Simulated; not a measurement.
Computed results, one entry a study.

```xyz
8
Lattice="4.292 0.000 0.000 0.000 4.292 0.000 0.000 0.000 10.594" Properties=species:S:1:pos:R:3 pbc="T T T" subject="A hypothetical structure for LaTlSeO" method="DFT, PBE, plane-wave PAW, files of the set soft_1, scalar-relativistic, no spin, cell and ions relaxed at zero pressure; PAW set soft_1 (and 1 further level or step)" program="unnamed code" settings_of_one_run="cutoff 420 eV, 6×6×3 k-mesh, Fermi-Dirac occupations, smearing width 0.05 eV, PAW set soft 1" cost="2 runs, 40 s in all on 4 threads of AMD EPYC 7B13 (Zen 3), shared host (the runs of this entry)" notes="Spin-orbit coupling is left out, which can matter for elements this heavy." space_group_relaxed="P4/nmm" conventional_cell="a = 4.292, b = 4.292, c = 10.594 Å; α = 90.0°, β = 90.0°, γ = 90.0°" volume_per_atom="24.39 Å³ (guess 22.56)"
Tl    2.146    2.146    5.297
Tl    0.000    0.000    5.297
La    2.146    0.000    1.127
La    0.000    2.146    9.467
Se    0.000    2.146    2.826
Se    2.146    0.000    7.768
O     0.000    0.000    0.000
O     2.146    2.146    0.000
```

[Logs are printed without paths, hosts, clocks, repeated set-up lines and the standing remarks that a program may print on its own settings, such as how far it seeks lower states.]

[Hosts, paths, dates, database ids (printed as entryN), source tags and the programs' standing remarks are cut or masked in the printed files.]
